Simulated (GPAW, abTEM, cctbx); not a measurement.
## Cu2Ni: the scripts behind a bonding study

Short scripts, each with its output. The start was made by putting kin elements into a known structure type; the compound need not exist, or be stable, in this form.

### 1. Relax the structure

```text
cell
1.0
    -2.079000000    3.600933629    0.000000000
    -4.158000000    0.000000000    0.000000000
    -2.079000000    1.200311210    4.186000000
Cu Ni
4 2
Direct
0.329800005 0.670199995 0.000000000
0.500000000 0.500000000 0.500000000
0.670199995 0.000000000 0.000000000
0.000000000 0.329800005 0.000000000
0.164933330 0.164933330 0.505200010
0.835066670 0.835066670 0.494799990
```

```python
from ase.constraints import FixSymmetry
from ase.filters import FrechetCellFilter
from ase.io import read, write
from ase.optimize import BFGS
from ase.parallel import parprint
from gpaw import GPAW, PW, FermiDirac

atoms = read("start.vasp")
atoms.set_initial_magnetic_moments([0, 0, 0, 0, 1.5, 1.5])
atoms.set_constraint(FixSymmetry(atoms))
atoms.calc = GPAW(mode=PW(570), xc="PBE", kpts={"size": (6, 6, 6), "gamma": True},
                 occupations=FermiDirac(0.1), maxiter=120, symmetry={"tolerance": 1e-5}, txt="relax.txt")
BFGS(FrechetCellFilter(atoms), maxstep=0.15).run(fmax=0.03, steps=40)
parprint("cell  %.4f %.4f %.4f  %.2f %.2f %.2f" % tuple(atoms.cell.cellpar()))
parprint("volume %.3f A^3, largest force %.3f eV/A, largest stress %.2f GPa" % (atoms.get_volume(), abs(atoms.get_forces()).max(), 160.218 * abs(atoms.get_stress()).max()))
atoms.set_constraint()
write("relaxed.vasp", atoms, direct=True)
```

```console
$ OMP_NUM_THREADS=1 mpirun -n 4 gpaw python run.py > gpaw.log
```

```text
gpts.py:43: UserWarning: Initial realspace grid (24,24,27) inconsistent with symmetries.
gpts.py:43: UserWarning: Initial realspace grid (24,24,27) inconsistent with symmetries.
gpts.py:43: UserWarning: Initial realspace grid (24,24,27) inconsistent with symmetries.
gpts.py:43: UserWarning: Initial realspace grid (24,24,27) inconsistent with symmetries.
gpts.py:70: UserWarning: Using symmetrized grid: (27,27,27).
gpts.py:70: UserWarning: Using symmetrized grid: (27,27,27).
gpts.py:70: UserWarning: Using symmetrized grid: (27,27,27).
gpts.py:70: UserWarning: Using symmetrized grid: (27,27,27).
            Step        Energy          fmax
BFGS:    0      -28.560732        1.931961
BFGS:    1      -28.676023        1.718264
gpts.py:43: UserWarning: Initial realspace grid (24,24,28) inconsistent with symmetries.
gpts.py:43: UserWarning: Initial realspace grid (24,24,28) inconsistent with symmetries.
gpts.py:43: UserWarning: Initial realspace grid (24,24,28) inconsistent with symmetries.
gpts.py:43: UserWarning: Initial realspace grid (24,24,28) inconsistent with symmetries.
gpts.py:70: UserWarning: Using symmetrized grid: (28,28,28).
gpts.py:70: UserWarning: Using symmetrized grid: (28,28,28).
gpts.py:70: UserWarning: Using symmetrized grid: (28,28,28).
gpts.py:70: UserWarning: Using symmetrized grid: (28,28,28).
BFGS:    2      -29.062575        0.694540
BFGS:    3      -29.134721        0.216512
gpts.py:43: UserWarning: Initial realspace grid (25,25,28) inconsistent with symmetries.
gpts.py:43: UserWarning: Initial realspace grid (25,25,28) inconsistent with symmetries.
gpts.py:43: UserWarning: Initial realspace grid (25,25,28) inconsistent with symmetries.
gpts.py:43: UserWarning: Initial realspace grid (25,25,28) inconsistent with symmetries.
BFGS:    4      -29.141413        0.257963
BFGS:    5      -29.146486        0.281026
BFGS:    6      -29.151902        0.264009
BFGS:    7      -29.154646        0.214644
BFGS:    8      -29.156264        0.163332
BFGS:    9      -29.158387        0.113647
BFGS:   10      -29.160797        0.077832
gpts.py:43: UserWarning: Initial realspace grid (25,25,27) inconsistent with symmetries.
gpts.py:43: UserWarning: Initial realspace grid (25,25,27) inconsistent with symmetries.
gpts.py:43: UserWarning: Initial realspace grid (25,25,27) inconsistent with symmetries.
gpts.py:43: UserWarning: Initial realspace grid (25,25,27) inconsistent with symmetries.
BFGS:   11      -29.162197        0.042499
BFGS:   12      -29.162660        0.011804
cell  4.3897 4.3897 4.8958  63.36 63.36 60.00
volume 69.901 A^3, largest force 0.007 eV/A, largest stress 0.16 GPa
```

Time: 9.1 min on 4 cores of Arm Neoverse V2 (shared host), peak memory 1.6 GiB.

### 2. Build the all-electron density and subtract free atoms

```text
cell
1.0
    -2.194843500    3.801580450    0.000000000
    -4.389686990    0.000000000    0.000000000
    -2.194843497    1.267193483    4.188786940
Cu Ni
4 2
Direct
0.331665060 0.668334940 0.000000000
0.500000000 0.500000000 0.500000010
0.668334940 0.000000000 0.000000000
0.000000000 0.331665060 0.000000000
0.166880170 0.166880170 0.499359480
0.833119820 0.833119820 0.500640540
```

```python
import numpy as np
from ase.io import read
from ase.units import Bohr
from gpaw import GPAW, PW, FermiDirac
from gpaw.calculator import GPAW as OldGPAW
from gpaw.mpi import serial_comm, world
from scipy.special import erfc
from scipy.spatial import cKDTree

atoms = read("cell.vasp")
atoms.set_initial_magnetic_moments([0, 0, 0, 0, 1.5, 1.5])
atoms.calc = GPAW(mode=PW(450), xc="PBE", kpts={"size": (6, 6, 6), "gamma": True},
                 occupations=FermiDirac(0.1), maxiter=120, symmetry={"tolerance": 1e-5}, txt="scf.txt")
atoms.get_potential_energy()
rho = atoms.calc.get_all_electron_density(gridrefinement=2)
moments = atoms.get_magnetic_moments() if atoms.calc.get_number_of_spins() == 2 else np.zeros(len(atoms))
total = atoms.get_magnetic_moment() if moments.any() else 0.0
if world.rank == 0:
    free = OldGPAW(mode=PW(450), xc="PBE", txt=None, communicator=serial_comm)
    neutral = atoms.copy()
    neutral.set_initial_magnetic_moments(None)
    free.initialize(neutral)
    free.set_positions(neutral)
    drho = rho - free.get_all_electron_density(gridrefinement=2)
    # GPAW starts from confined atoms: exchange their smooth part for that of the datasets' free atoms
    h = np.stack(np.meshgrid(*[np.fft.fftfreq(n, 1 / n) for n in drho.shape], indexing="ij"), -1)
    gabs = np.linalg.norm(h @ atoms.cell.reciprocal(), axis=-1)
    tails = np.fft.fftn(free.get_pseudo_density(gridrefinement=2))
    g, form, v0 = np.linspace(0, gabs.max(), 1500), {}, 0
    for e in set(atoms.symbols):
        idx = atoms.symbols.search(e)
        d = free.setups[idx[0]].data
        r, w = d.rgd.r_g * Bohr, d.rgd.r_g**2 * d.rgd.dr_g
        j0 = np.sinc(2 * g[:, None] * r)
        smooth = sum(f * p**2 for f, p in zip(d.f_j, d.phit_jg)) + np.sqrt(4 * np.pi) * d.nct_g
        full = sum(f * p**2 for f, p in zip(d.f_j, d.phi_jg)) + np.sqrt(4 * np.pi) * d.nc_g
        phase = sum(np.exp(-2j * np.pi * h @ s) for s in atoms.get_scaled_positions()[idx])
        tails -= np.interp(gabs, g, j0 @ (smooth * w)) * phase * drho.size / atoms.get_volume()
        form[e] = j0 @ (full * w)
        v0 += 2 * np.pi / 3 * 14.3996 * (full * w * r**2).sum() * len(idx)  # V A^3
    tails *= 0.5 * erfc((gabs - 1.8) / 0.25)  # the tails differ at long wavelengths alone
    drho += np.fft.ifftn(tails).real  # crystal minus superposed spherical free atoms
    np.save("drho.npy", drho)
    dv = atoms.get_volume() / drho.size
    print("grid", drho.shape, " electrons %.3f" % (rho.sum() * dv), " moved by bonding %.3f e" % (abs(drho).sum() * dv / 2))
    pts = np.indices(drho.shape).reshape(3, -1).T / drho.shape @ atoms.cell
    shifts = (np.indices((3, 3, 3)).reshape(3, -1).T - 1) @ atoms.cell
    images = (atoms.positions[None] + shifts[:, None]).reshape(-1, 3)
    dist, idx = cKDTree(images).query(pts, k=4)
    out = drho.ravel()[dist[:, 0] > 0.5]
    print("deformation density beyond 0.5 A of the nuclei: max %.3f, min %.3f e/A^3" % (out.max(), out.min()))
    tie = dist < dist[:, :1] + 1e-4
    q = -np.bincount((idx % len(atoms))[tie], (drho.ravel()[:, None] / tie.sum(1, keepdims=True) * tie)[tie], len(atoms)) * dv
    print("atom        x       y       z   Voronoi charge  moment")
    for a, s, c, m in zip(atoms, atoms.get_scaled_positions(), q, moments):
        print("%-2s%-3d %7.4f %7.4f %7.4f %10.3f %10.2f" % (a.symbol, a.index + 1, *s, c, m))
    np.savez("free.npz", g=g, **form)
    print("mean inner potential of superposed free atoms %.3f V" % (v0 / atoms.get_volume()))
    print("total magnetic moment %.3f muB" % total)
```

```console
$ OMP_NUM_THREADS=1 mpirun -n 4 gpaw python run.py > gpaw.log
```

```text
grid (48, 48, 48)  electrons 172.000  moved by bonding 1.114 e
deformation density beyond 0.5 A of the nuclei: max 0.159, min -0.185 e/A^3
atom        x       y       z   Voronoi charge  moment
Cu1    0.3317  0.6683  0.0000      0.101      -0.00
Cu2    0.5000  0.5000  0.5000      0.133       0.00
Cu3    0.6683  0.0000  0.0000      0.101      -0.00
Cu4    0.0000  0.3317  0.0000      0.101      -0.00
Ni5    0.1669  0.1669  0.4994     -0.218       0.00
Ni6    0.8331  0.8331  0.5006     -0.218       0.00
mean inner potential of superposed free atoms 23.877 V
total magnetic moment 0.002 muB
```

Time: 56 s.

### 3. Fourier-transform the difference

```python
from cctbx import adptbx, crystal, miller, xray
from cctbx.eltbx import tiny_pse
import numpy as np

cs = crystal.symmetry(unit_cell=(4.3897, 4.3897, 12.5664, 90, 90, 120), space_group_symbol='Hall: R 3 2"')  # R32
atoms = [  # label, site, U (iso, or U11 U22 U33 U12 U13 U23 in A^2), occupancy
    ("Cu1", (0.33167, 0.33167, 0), 0.0000, 1),
    ("Cu2", (1/3, 2/3, 0.16667), 0.0000, 1),
    ("Ni1", (2/3, 1/3, 0.16645), 0.0000, 1),
]
xs = xray.structure(crystal_symmetry=cs)
for label, site, u, occ in atoms:
    u = adptbx.u_cif_as_u_star(cs.unit_cell(), u) if isinstance(u, tuple) else u
    xs.add_scatterer(xray.scatterer(label, site=site, u=u, occupancy=occ))
xs.scattering_type_registry(table="wk1995")
drho = np.load("drho.npy")
T = np.array([[0, -1, 0], [1, 0, 0], [-1, -1, 3]])  # conventional axes in terms of the primitive ones
dF = np.fft.ifftn(drho) * 209.70427  # electrons a conventional cell, indexed by primitive hkl
ms = miller.build_set(cs, anomalous_flag=False, d_min=0.9).sort("resolution")
iam = ms.structure_factors_from_scatterers(xs, algorithm="direct").f_calc()
p1 = xs.expand_to_p1()
z = np.array([tiny_pse.table(sc.scattering_type).atomic_number() for sc in p1.scatterers()])
x = np.array(p1.sites_frac())
free = np.load("free.npz")
print("static structure factors of the conventional cell: F in electrons, V (Mott-Bethe) in volts")
print("   h  k  l      d  |F| table  |F| free   |F| DFT   change   |V| free  |V| DFT  change %")
for h, d, table in list(zip(ms.indices(), ms.d_spacings().data(), iam.data()))[:16]:
    df = dF[tuple(np.rint(np.linalg.solve(T, h)).astype(int))]
    phase = np.exp(2j * np.pi * x @ h)
    f = sum(np.interp(1 / d, free["g"], free[sc.scattering_type]) * p for sc, p in zip(p1.scatterers(), phase))
    fz = (z * phase).sum()
    c = 14.3996 * d * d / (np.pi * cs.unit_cell().volume())
    v0, v1 = abs(fz - f) * c, abs(fz - f - df) * c
    print("%4d%3d%3d %7.4f %9.3f %9.3f %9.3f %8.3f %9.3f %8.3f %8s" % (h + (d, abs(table), abs(f), abs(f + df), abs(f + df) - abs(f), v0, v1, "%.1f" % (100 * (v1 / v0 - 1)) if v0 > 0.02 else "-")))
```

```console
$ python run.py
```

```text
static structure factors of the conventional cell: F in electrons, V (Mott-Bethe) in volts
   h  k  l      d  |F| table  |F| free   |F| DFT   change   |V| free  |V| DFT  change %
   0  0  3  4.1888     8.028     7.562     6.032   -1.530     0.598    0.012    -98.0
   1  0  1  3.6387     2.900     2.658     1.801   -0.857     0.301    0.053    -82.4
   1  0 -2  3.2526     5.234     4.983     4.093   -0.890     0.185    0.021    -88.7
   1  0  4  2.4217     6.032     5.828     5.051   -0.777     0.058    0.041    -29.1
   1  1  0  2.1948   198.710   197.389   196.556   -0.833     6.394    6.476      1.3
   1  0 -5  2.0965     2.031     1.898     1.227   -0.671     0.141    0.076    -45.8
   0  0  6  2.0944   390.074   387.380   385.466   -1.914    12.331   12.514      1.5
   1  1  3  1.9441   327.444   325.100   323.464   -1.637    10.059   10.194      1.3
   2  0 -1  1.8794     6.200     6.072     5.482   -0.590     0.020    0.065        -
   2  0  2  1.8194     1.196     1.116     0.574   -0.542     0.119    0.080    -33.0
   2  0 -4  1.6263     1.876     1.823     1.428   -0.396     0.067    0.044    -34.1
   1  0  7  1.6233     3.314     3.252     2.850   -0.403     0.025    0.002    -91.2
   2  0  5  1.5160     4.707     4.655     4.312   -0.343     0.024    0.042     70.5
   1  1  6  1.5152   166.123   165.191   164.717   -0.474     4.661    4.684      0.5
   1  0 -8  1.4518     3.217     3.185     2.904   -0.281     0.009    0.004        -
   2  1  1  1.4276     4.569     4.537     4.265   -0.272     0.070    0.074      5.6
```

Time: 0.26 s on 1 core of Arm Neoverse V2 (shared host), peak memory 0.08 GiB.

### 4. Propagate a plane wave with and without the bonding term

```python
import abtem
import numpy as np
from ase.build import make_supercell
from ase.io import read

abtem.config.set({"dask.lazy": False, "fft": "fftw", "diagnostics.progress_bar": False})
M = [[-2, 1, 0], [1, 1, -3], [0, -1, 0]]  # rows: x, y and beam direction in the primitive cell's axes
unit = make_supercell(read("cell.vasp"), M)
unit.set_cell(list(unit.cell.lengths()) + [90, 90, 90], scale_atoms=True)
unit.positions[:, 2] += 0.3640  # keeps atomic planes off the slice boundaries
unit.wrap()
slab = unit * (2, 2, 132)
print(slab.get_chemical_formula(), "| box %.2f x %.2f x %.2f A" % tuple(slab.cell.lengths()))

# change of the potential by bonding, from the DFT deformation density (Poisson's equation term by term)
drho = np.load("drho.npy")
prim = read("cell.vasp")
h = np.stack(np.meshgrid(*[np.fft.fftfreq(n, 1 / n) for n in drho.shape], indexing="ij"), -1).reshape(-1, 3).astype(int)
g2 = ((h @ prim.cell.reciprocal()) ** 2).sum(1)
keep = (g2 > 0) & (g2 < 2.5**2)
shape = (218, 360, 30)
vg = np.zeros(shape, complex)
hm = h[keep] @ np.array(M).T
move = np.exp(-2j * np.pi * hm[:, 2] * (0.3640 / unit.cell[2, 2] - 0.5 / shape[2]))  # the same shift, sampled at mid-points
vg[tuple(hm.T % np.array(shape)[:, None])] = -14.3996 / np.pi * (np.fft.fftn(drho).ravel() / drho.size)[keep] / g2[keep] * move
dV = np.fft.ifftn(vg).real * vg.size
dV = dV.reshape(218, 360, 6, 5).mean(3) * unit.cell[2, 2] / 6  # V A, projected in each slice
dV = np.tile(dV.transpose(2, 0, 1), (132, 2, 2))


def build(atoms):
    p = abtem.Potential(atoms, gpts=(436, 720), slice_thickness=[slab.cell[2, 2] / 792] * 792,
                        parametrization="lobato", projection="infinite", exit_planes=66).build()
    p.array[:] += BONDING * dV
    return p


sigmas = {'Cu': 0.067, 'Ni': 0.068}  # r.m.s. displacement along each axis, A
u = np.array([sigmas[s] for s in slab.symbols])[:, None]
rng = np.random.default_rng(144)


def potentials():
    for _ in range(3):  # frozen phonons, one configuration at a time
        atoms = slab.copy()
        atoms.positions += u * rng.standard_normal((len(atoms), 3))
        atoms.wrap()
        yield build(atoms)


for label, BONDING in (("IAM", 0.0), ("DFT", 1.0)):
    print("=====", label)
    rng = np.random.default_rng(144)  # the same displacements for both
    potential = build(slab)
    print("grid", potential.gpts, "slices", potential.num_slices)
    thickness = potential.exit_thicknesses
    wave = abtem.PlaneWave(energy=200000)
    dp = np.mean([wave.multislice(p).diffraction_patterns(max_angle="valid").array for p in potentials()], axis=0)
    hkl = [(0, 0, 0), (0, 0, 3), (0, 1, -1), (0, 1, 2), (0, 2, 1), (0, 2, -2), (0, 3, 0)]
    nx, ny = dp.shape[-2:]
    print("intensity of each beam, fraction of the incident wave")
    print("  t (A)" + "".join("%9s" % " ".join(map(str, h)) for h in hkl) + "  diffuse    total")
    grid = np.zeros((nx, ny), bool)
    grid[nx // 2 % 2::2, ny // 2 % 2::2] = True
    for t, a in list(zip(thickness, dp))[1:]:
        idx = [np.rint(np.array(M) @ np.linalg.solve([[0, -1, 0], [1, 0, 0], [-1, -1, 3]], h)).astype(int) for h in hkl]
        print("%7.1f" % t + "".join("%9.5f" % a[nx // 2 + i[0] * 2, ny // 2 + i[1] * 2] for i in idx) + "%9.4f%9.4f" % (a[~grid].sum(), a.sum()))
```

```console
$ python run.py
```

```text
Cu12672Ni6336 | box 15.21 x 25.13 x 579.44 A
===== IAM
grid (436, 720) slices 792
intensity of each beam, fraction of the incident wave
  t (A)    0 0 0    0 0 3   0 1 -1    0 1 2    0 2 1   0 2 -2    0 3 0  diffuse    total
   48.3  0.36511  0.00026  0.00007  0.00003  0.00003  0.00001  0.04548   0.0586   0.9969
   96.6  0.03003  0.00088  0.00007  0.00005  0.00024  0.00012  0.01736   0.1664   0.9905
  144.9  0.47796  0.00320  0.00055  0.00035  0.00026  0.00010  0.01382   0.2245   0.9866
  193.1  0.49271  0.00176  0.00060  0.00040  0.00004  0.00004  0.00145   0.2388   0.9850
  241.4  0.08359  0.00239  0.00013  0.00011  0.00045  0.00032  0.03281   0.2808   0.9818
  289.7  0.19743  0.00444  0.00033  0.00030  0.00067  0.00036  0.01964   0.3444   0.9771
  338.0  0.39324  0.00331  0.00087  0.00118  0.00024  0.00004  0.00484   0.3556   0.9752
  386.3  0.18580  0.00259  0.00078  0.00083  0.00024  0.00009  0.00343   0.3678   0.9732
  434.6  0.07769  0.00368  0.00010  0.00004  0.00094  0.00053  0.01179   0.3952   0.9703
  482.9  0.24435  0.00340  0.00071  0.00099  0.00108  0.00050  0.00919   0.4160   0.9677
  531.2  0.25093  0.00333  0.00136  0.00120  0.00055  0.00017  0.00805   0.4231   0.9658
  579.4  0.10641  0.00178  0.00044  0.00043  0.00105  0.00046  0.01804   0.4405   0.9631
===== DFT
grid (436, 720) slices 792
intensity of each beam, fraction of the incident wave
  t (A)    0 0 0    0 0 3   0 1 -1    0 1 2    0 2 1   0 2 -2    0 3 0  diffuse    total
   48.3  0.35977  0.00003  0.00002  0.00000  0.00002  0.00000  0.04572   0.0588   0.9968
   96.6  0.03561  0.00004  0.00005  0.00002  0.00008  0.00003  0.01776   0.1670   0.9904
  144.9  0.50186  0.00015  0.00008  0.00002  0.00008  0.00005  0.01299   0.2237   0.9866
  193.1  0.48990  0.00012  0.00006  0.00003  0.00005  0.00004  0.00144   0.2370   0.9851
  241.4  0.07113  0.00007  0.00007  0.00006  0.00007  0.00008  0.03396   0.2811   0.9818
  289.7  0.22490  0.00017  0.00015  0.00005  0.00003  0.00009  0.01956   0.3446   0.9771
  338.0  0.41790  0.00018  0.00017  0.00007  0.00004  0.00003  0.00595   0.3535   0.9752
  386.3  0.17174  0.00011  0.00015  0.00012  0.00009  0.00003  0.00458   0.3674   0.9731
  434.6  0.07925  0.00014  0.00015  0.00004  0.00014  0.00009  0.01225   0.3965   0.9702
  482.9  0.27835  0.00009  0.00003  0.00008  0.00017  0.00011  0.00784   0.4152   0.9676
  531.2  0.25698  0.00022  0.00005  0.00009  0.00016  0.00009  0.00871   0.4200   0.9658
  579.4  0.09208  0.00008  0.00008  0.00014  0.00008  0.00010  0.02086   0.4404   0.9630
```

Time: 4.3 min.

[Outputs are excerpts: Python notices, other lines and further rows are left out; steps that failed or that the build refused (PBEsol, TPSS) are not shown.]

[Logs are printed without paths, hosts, clocks, repeated set-up lines and the standing remarks that a program may print on its own settings, such as how far it seeks lower states.]
